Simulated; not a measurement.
# Simulated STM of Fe(100)-p(2x2)-Pb surface alloy, part 3 of 3

Wanted: filled- and empty-state images of Fe(100)-p(2x2)-Pb surface alloy.

Plane-wave DFT, LDA, built-in PAW (the session's first sound run).

So far, work function, upper face (eV): step 2 (relaxation) 4.32.

## 3. Images and spectra (continued)

Level of this step: plane-wave DFT, LDA, built-in PAW; Tersoff-Hamann images.

Band density in the ca plane at fractional y = 0.500, with atoms of Fe and Pb within 0.2 Å of it.

Ten steps, logarithmic in the rise over the least value, from '0' (0.0 Å⁻³) to '9' (2.8 Å⁻³), each cell a mean:
```
00001477521137974213687421000000000000000000
00001244311124542111344210000000000000000000
00001112110011221101111110000000000000000000
00000111110001111100111100000000000000000000
00001122110112221110000011000000000000000000
00001244311124653110000011100000000000000000
00001478521137985210001111110000000000000000
00001488621137995210001111110000000000000000
00001366421125774110000111100000000000000000
00001123211113432110000011100000000000000000
00000111110011111110000010000000000000000000
00000111110011111101111100000000000000000000
00001122210112332101222210000000000000000000
00001356421135763112566320000000000000000000
00002488621148985213798521000000000000000000
```
Columns run along c (16.0 Å, from fractional 0.26 to 0.95 of the cell), rows up along a (5.7 Å). Atoms in or near the plane, at fractional coordinates: Fe at (0.37, 0.00), Fe at (0.37, 0.50), Fe at (0.48, 0.00), Fe at (0.48, 0.50), Fe at (0.59, 0.00), Pb at (0.62, 0.50).

By hand: a state at energy E under a flat barrier decays with κ = 0.512 √(barrier in eV) Å⁻¹. For the window at +0.3 V the mean barrier is 4.31 − (+0.15) = 4.16 eV, so κ = 1.05 Å⁻¹ for states at the zone centre; the fit gives 1.13 Å⁻¹. It is larger, as for states with momentum along the surface, which decay faster.

Over the biases and setpoints the corrugation runs from 0.36 to 1.2 Å.

## 4. The same run with other settings

A run with a changed input: it repeats the earlier run that gave the images with kpoints.mp_grid.grid from [10, 10, 1] to [3, 3, 1]; its output block differs too.

Input file input.yaml:

```yaml
crystal:
  lattice:
    - [5.74, 0.0, 0.0]
    - [0.0, 5.74, 0.0]
    - [0.0, 0.0, 23.264]
  atoms:
    - { symbol: Fe, position: [0.0, 0.0, 0.3653713893], spin: 2.5 }
    - { symbol: Fe, position: [0.0, 0.5, 0.3653713893], spin: 2.5 }
    - { symbol: Fe, position: [0.5, 0.0, 0.3653713893], spin: 2.5 }
    - { symbol: Fe, position: [0.5, 0.5, 0.3653713893], spin: 2.5 }
    - { symbol: Fe, position: [0.25, 0.25, 0.4270546768], spin: 2.5 }
    - { symbol: Fe, position: [0.25, 0.75, 0.4270546768], spin: 2.5 }
    - { symbol: Fe, position: [0.75, 0.25, 0.4270546768], spin: 2.5 }
    - { symbol: Fe, position: [0.75, 0.75, 0.4270546768], spin: 2.5 }
    - { symbol: Fe, position: [0.0, 0.0, 0.4817978887], spin: 2.5 }
    - { symbol: Fe, position: [0.0, 0.5, 0.4825530886], spin: 2.5 }
    - { symbol: Fe, position: [0.5, 0.0, 0.4825530886], spin: 2.5 }
    - { symbol: Fe, position: [0.5, 0.5, 0.4839842568], spin: 2.5 }
    - { symbol: Fe, position: [0.2491370642, 0.2491370642, 0.5408728604], spin: 2.5 }
    - { symbol: Fe, position: [0.2491370642, 0.7508629358, 0.5408728604], spin: 2.5 }
    - { symbol: Fe, position: [0.7508629358, 0.2491370642, 0.5408728604], spin: 2.5 }
    - { symbol: Fe, position: [0.7508629358, 0.7508629358, 0.5408728604], spin: 2.5 }
    - { symbol: Fe, position: [0.0, 0.0, 0.5917370224], spin: 2.5 }
    - { symbol: Fe, position: [0.0, 0.5, 0.5934296331], spin: 2.5 }
    - { symbol: Fe, position: [0.5, 0.0, 0.5934296331], spin: 2.5 }
    - { symbol: Pb, position: [0.5, 0.5, 0.6219308281] }
magnetization:
  spin_polarized: true
kpoints:
  mp_grid: { grid: [3, 3, 1] }
hamiltonian:
  xc: lda
scf:
  occupations: { method: fermi_dirac, width: 0.05 }
  convergence: { dr2_threshold: 1.0e-09 }
  n_extra_bands: 38
efield:
  axis: 3
  dipole_correction: true
  ramp_position: 0.97
  ramp_width: 0.06
output:
  band_densities: [{ e_range: [-1.0, 0] }, { e_range: [0, 1.0] }]
  write_potential: true
  write_density: true
  volumetric_format: npy
```

Run with:

```
$ dft run input.yaml --threads 4 --pin off --max-ram 12288MiB --backend cpu --events-out ev --progress --plain --runs-dir out
```

Numbers of over 12 decimals in the logs are rounded to 6 here.

What it wrote:

```text
[...]
Crystal: 20 atoms, lattice volume = 766.493 Å³
Basis set: ecut = 420 eV, 15089 PW (Γ)
Bands: 197, of which v1, the nominal top of the filled ones, is band 159 counted from 1 (158 counted from 0)
Symmetry: 8 space group operations
k-points: 3 of 9
[...]
Starting moments: Σ|m| = 47.5 μB on 19 of 20 sites
[...]
SCF iter   1: F=—  HF=-95565.442795 eV  |F-HF|=—  |Δ(HF+E_count)|=         —  Δρ=4.84e-2 (↑3.48e-2 ↓4.84e-2)  dr2=6.13e1  dr2_m=8.54e0  M=45.486 μB ∫|m|=45.866 μB  β_m=1.00  ethr=3.10e-3  p=-0.000 e·Å  D=-5.67e-6 V/Å  ΔV_dip=0.00 eV  dr2_dipole=4.98e-2  V_vac-E_F(+/−)=7.48/7.48 eV  ⟨swp⟩=8.5  Hψ=6286  notcnv=0  defer=3
[...]
SCF iter  20: F=-95568.265622 eV  HF=-95568.265622 eV  |F-HF|=3.93e-10  |Δ(HF+E_count)|=   7.12e-8  Δρ=3.22e-8 (↑8.34e-9 ↓3.22e-8)  dr2=3.85e-11  dr2_m=1.71e-12  M=45.745 μB ∫|m|=46.964 μB  ethr=1.00e-12  p=-0.017 e·Å  D=-4.03e-3 V/Å  ΔV_dip=0.09 eV  dr2_dipole=1.42e-11  V_vac-E_F(+/−)=4.31/4.22 eV  ⟨swp⟩=2.5  Hψ=3301  notcnv=0
SCF 1 converged in 20 iterations: F = -95568.265622 eV  dr2 = 3.85e-11
[...]
SCF converged after 20 iterations
Magnetization: 45.7451 μB (181.8725 up, 136.1275 down)
Absolute magnetization: 46.9685 μB (∫|ρ↑−ρ↓|, with the PAW one-centre terms)
[...]
Per-site moments (μB) at R_I (Å): [(2.834505, 1.025266), (2.880386, 1.025266), (2.880386, 1.025266), (2.844042, 1.025266), (2.143467, 0.988312), (2.143467, 0.988312), (2.143467, 0.988312), (2.143467, 0.988312), (2.302355, 0.988312), (2.197859, 0.992183), (2.197859, 0.992183), (2.057634, 0.999622), (2.020746, 0.966543), (2.020746, 0.966543), (2.020746, 0.966543), (2.020746, 0.966543), (2.656714, 0.966543), (2.568875, 0.977324), (2.568875, 0.977324), (-0.037642, 1.144858)]
Free energy (F): -95568.265622 eV
[...]
Internal energy: -95568.060834 eV  (E = F + TS)
E sigma→0 (E₀):  -95568.163228 eV
Entropy (-TS):   -0.204788 eV (-10.239 meV/atom)
Fermi energy:    2.764117 eV
Dipole field:    D = -0.004029 V/Å  (p = -0.017068 e·Å, saw-weighted, corrected)
Work function:   Φ+ = 4.3142 eV   Φ− = 4.2204 eV
[...]
--- Band table (eV; the first three rows and the last of 6) ---
  k-point 0 ↑: bands = [... 155 lower, 1.6747, 1.6747, 1.7060, 1.7195, 1.7476, 1.7476, 1.8012, 1.8297, ... 34 higher]
  k-point 1 ↑: bands = [... 155 lower, 1.5607, 1.6372, 1.6489, 1.6823, 1.6829, 1.6912, 1.7395, 1.7571, ... 34 higher]
  k-point 2 ↑: bands = [... 155 lower, 1.5219, 1.6014, 1.6311, 1.6624, 1.6884, 1.7116, 1.7310, 1.7386, ... 34 higher]
  k-point 2 ↓: bands = [... 155 lower, 3.7834, 3.8116, 3.8336, 3.9090, 3.9172, 3.9636, 3.9870, 4.0198, ... 34 higher]
--- Band densities, each state counted as filled ---
  window                                       electrons  max residual (eV)  cut levels
  e_range: [-1, 0]                 19.000000 + 12.555556             7.1e-6           0
  e_range: [0, 1]                   5.333333 + 19.222222             6.6e-6           0
```

Run time: 76 s. Hardware: 4 threads of Intel Xeon Platinum 8375C at 2.90GHz (Ice Lake), shared host; peak memory 3.5 GiB.

```csv
quantity,this run,earlier run,difference
"work function, upper face (eV)",4.314,4.312,0.0018
"work function, lower face (eV)",4.220,4.215,0.0057
dipole along the normal (e·Å),-0.01707,-0.01779,7.2e-4
total moment (μB),45.75,46.40,-0.66
decay constant at -1 V (Å⁻¹),1.187,1.196,-0.0092
"corrugation at -1 V, setpoint from 2.5 Å (Å)",0.6986,0.7607,-0.062
"corrugation at -1 V, setpoint from 2.5 Å, polarised tip (Å)",0.6930,0.7635,-0.070
decay constant at +1 V (Å⁻¹),1.079,1.073,0.0063
"corrugation at +1 V, setpoint from 2.5 Å (Å)",0.6506,0.6302,0.020
```

What moves beyond 0.01 in its unit (for the dipole 0.5 % and 5e-5 e·Å, for corrugations under 0.1 Å a tenth of their size): total moment (-0.66 μB), dipole along the normal (+0.000723 e·Å), corrugation at -1 V, setpoint from 2.5 Å, polarised tip (-0.0705 Å), corrugation at -1 V, setpoint from 2.5 Å (-0.0621 Å) and corrugation at +1 V, setpoint from 2.5 Å (+0.0205 Å).

The change shows in the results, which are not taken further.

## 5. A changed input

An input spoilt on purpose, to show how the run answers: it repeats the earlier run that gave the images with scf.convergence.dr2_threshold from 1e-09 to -1e-06, and scf.max_iter set to 75; its output block differs too.

Changes to input.yaml since step 4:

```diff
@@ -29,3 +29,3 @@
 kpoints:
-  mp_grid: { grid: [3, 3, 1] }
+  mp_grid: { grid: [10, 10, 1] }
 hamiltonian:
@@ -34,4 +34,5 @@
   occupations: { method: fermi_dirac, width: 0.05 }
-  convergence: { dr2_threshold: 1.0e-09 }
+  convergence: { dr2_threshold: -1.0e-06 }
   n_extra_bands: 38
+  max_iter: 75
 efield:
```

What it wrote:

```text
Error: invalid value for `scf.convergence.dr2_threshold`: must be finite and > 0; got -0.000001 eV
```

It took 0.02 s on 4 threads; peak memory 0.043 GiB.

The program refused the input before any cycle.

The program's message: “Error: invalid value for `scf.convergence.dr2_threshold`: must be finite and > 0; got -0.000001 eV”

The fault put into the input: a threshold that can't be met.

## 6. Outcome

| Item | Value |
| --- | --- |
| work function | 4.31 eV |
| filled states, sample bias -0.3 V, setpoint the mean density at 2.5 Å | corrugation 1.1 Å, highest over Pb |
| filled states, sample bias -0.3 V, setpoint the mean density at 4 Å | corrugation 0.76 Å, highest over Pb |
| filled states, sample bias -1 V, setpoint the mean density at 2.5 Å | corrugation 0.76 Å, highest over Pb |
| filled states, sample bias -1 V, setpoint the mean density at 4 Å | corrugation 0.53 Å, highest over Pb |
| filled states, sample bias -2 V, setpoint the mean density at 2.5 Å | corrugation 0.81 Å, highest over Pb |
| filled states, sample bias -2 V, setpoint the mean density at 4 Å | corrugation 0.58 Å, highest over Pb |
| empty states, sample bias +0.3 V, setpoint the mean density at 2.5 Å | corrugation 1.2 Å, highest over Pb |
| empty states, sample bias +0.3 V, setpoint the mean density at 4 Å | corrugation 0.93 Å, highest over Pb |
| empty states, sample bias +1 V, setpoint the mean density at 2.5 Å | corrugation 0.63 Å, highest over Pb |
| empty states, sample bias +1 V, setpoint the mean density at 4 Å | corrugation 0.41 Å, highest over Pb |
| empty states, sample bias +2 V, setpoint the mean density at 2.5 Å | corrugation 0.60 Å, highest over Pb |
| empty states, sample bias +2 V, setpoint the mean density at 4 Å | corrugation 0.36 Å, highest over Pb |

**Reading.** The bright spots lie over Pb in the filled states and over Pb in the empty states, with corrugations from 0.36 to 1.2 Å. Between 3 and 5 Å the density falls as exp(−2κz) with κ from 1.03 to 1.24 Å⁻¹, so the current drops by a factor of 7.8 to 12 per ångström. A spin-polarised tip changes the corrugation; over all biases run the largest change is from 0.76 to 0.92 Å. The Tersoff-Hamann model takes an s-wave tip and leaves out forces between tip and sample. Images nearer than 3 Å are at the edge of what it can describe. The in-plane cell was held at the value typed in, not relaxed. The magnetic order is the one reached from the typed start; other orders were not compared. Spin-orbit coupling is left out, which matters for the bands of elements this heavy.

[Logs are printed without paths, hosts, clocks, repeated set-up lines and the standing remarks that a program may print on its own settings, such as how far it seeks lower states.]

[Hosts, paths, dates, database ids (printed as entryN), source tags and the programs' standing remarks are cut or masked in the printed files.]
